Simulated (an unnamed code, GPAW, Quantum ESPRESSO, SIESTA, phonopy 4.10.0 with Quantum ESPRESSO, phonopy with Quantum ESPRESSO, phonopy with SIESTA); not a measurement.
## LaTa (Pm-3m): modes at Γ in several programs: from forces to phonons, Quantum ESPRESSO PBE (own cell)

phonopy 4.10.0 with Quantum ESPRESSO 7.5; DFT PBE, plane waves, GBRV ultrasoft pseudopotentials.

The structure was built from a prototype and need not be the compound's stable phase.

It takes space group Pm-3m (No. 221, cubic). Conventional cell: a = 3.699 Å, b = 3.699 Å, c = 3.699 Å, α = 90.00°, β = 90.00°, γ = 90.00°. Nearest to La lie 8 Ta at 3.20 Å. Ta has 8 La at 3.20 Å nearest. Farther neighbours are not listed.

Worked out from the results:

```
highest optical zone-centre mode (no LO-TO term) : 121.4 cm⁻¹
lowest optical zone-centre mode                  : 121.4 cm⁻¹
```

No LO-TO term; unit eigenvectors of the mass-weighted matrix. The modes at Γ (shares of kinetic energy by element, %):

| mode | frequency (cm⁻¹) | symmetry | La % | Ta % |
| --- | --- | --- | --- | --- |
| 1 | 0.0 | T1u | 43 | 57 |
| 2 | 0.0 | T1u | 43 | 57 |
| 3 | 0.0 | T1u | 43 | 57 |
| 4 | 121.4 | T1u | 57 | 43 |
| 5 | 121.4 | T1u | 57 | 43 |
| 6 | 121.4 | T1u | 57 | 43 |

Displacements in mode 6 (121.4 cm⁻¹), the largest set to 1:
```
La1  0.00  0.00  1.00
Ta2  0.00  0.00 -0.77
```

The lowest optical mode at Γ lies at 121 cm⁻¹.

What was run to get this?

The system, level and task follow from the heading and the kind of results. Meshes, cutoffs and thresholds can't be read from the results; these are the ones that the run used.

phonons.py reads:

```python
import numpy as np
import phonopy

ph = phonopy.load('phonopy_disp.yaml', produce_fc=False, is_nac=False)
f = np.load('forces.npy')
ph.forces = f - f.mean(axis=1, keepdims=True)
ph.produce_force_constants()
ph.symmetrize_force_constants()
ph.run_qpoints([[0, 0, 0]])
print('THz', np.round(ph.qpoints.frequencies[0], 3))
ph.set_irreps([0, 0, 0], degeneracy_tolerance=0.05)
ph.show_irreps()
```

Run with:

```sh
> python phonons.py
```

Cost of the run (Quantum ESPRESSO, forces on displaced supercells, PBE, LaTa, 2 atoms, k-mesh 12×12×12, supercell 1×1×1): 69 s of wall time on 4 threads of Arm Neoverse V1, shared host.

[Host names and launcher messages were left out of these logs when they were recorded.]

[Logs are printed without paths, hosts, clocks, repeated set-up lines and the standing remarks that a program may print on its own settings, such as how far it seeks lower states.]

[Hosts, paths, dates, database ids (printed as entryN), source tags and the programs' standing remarks are cut or masked in the printed files.]
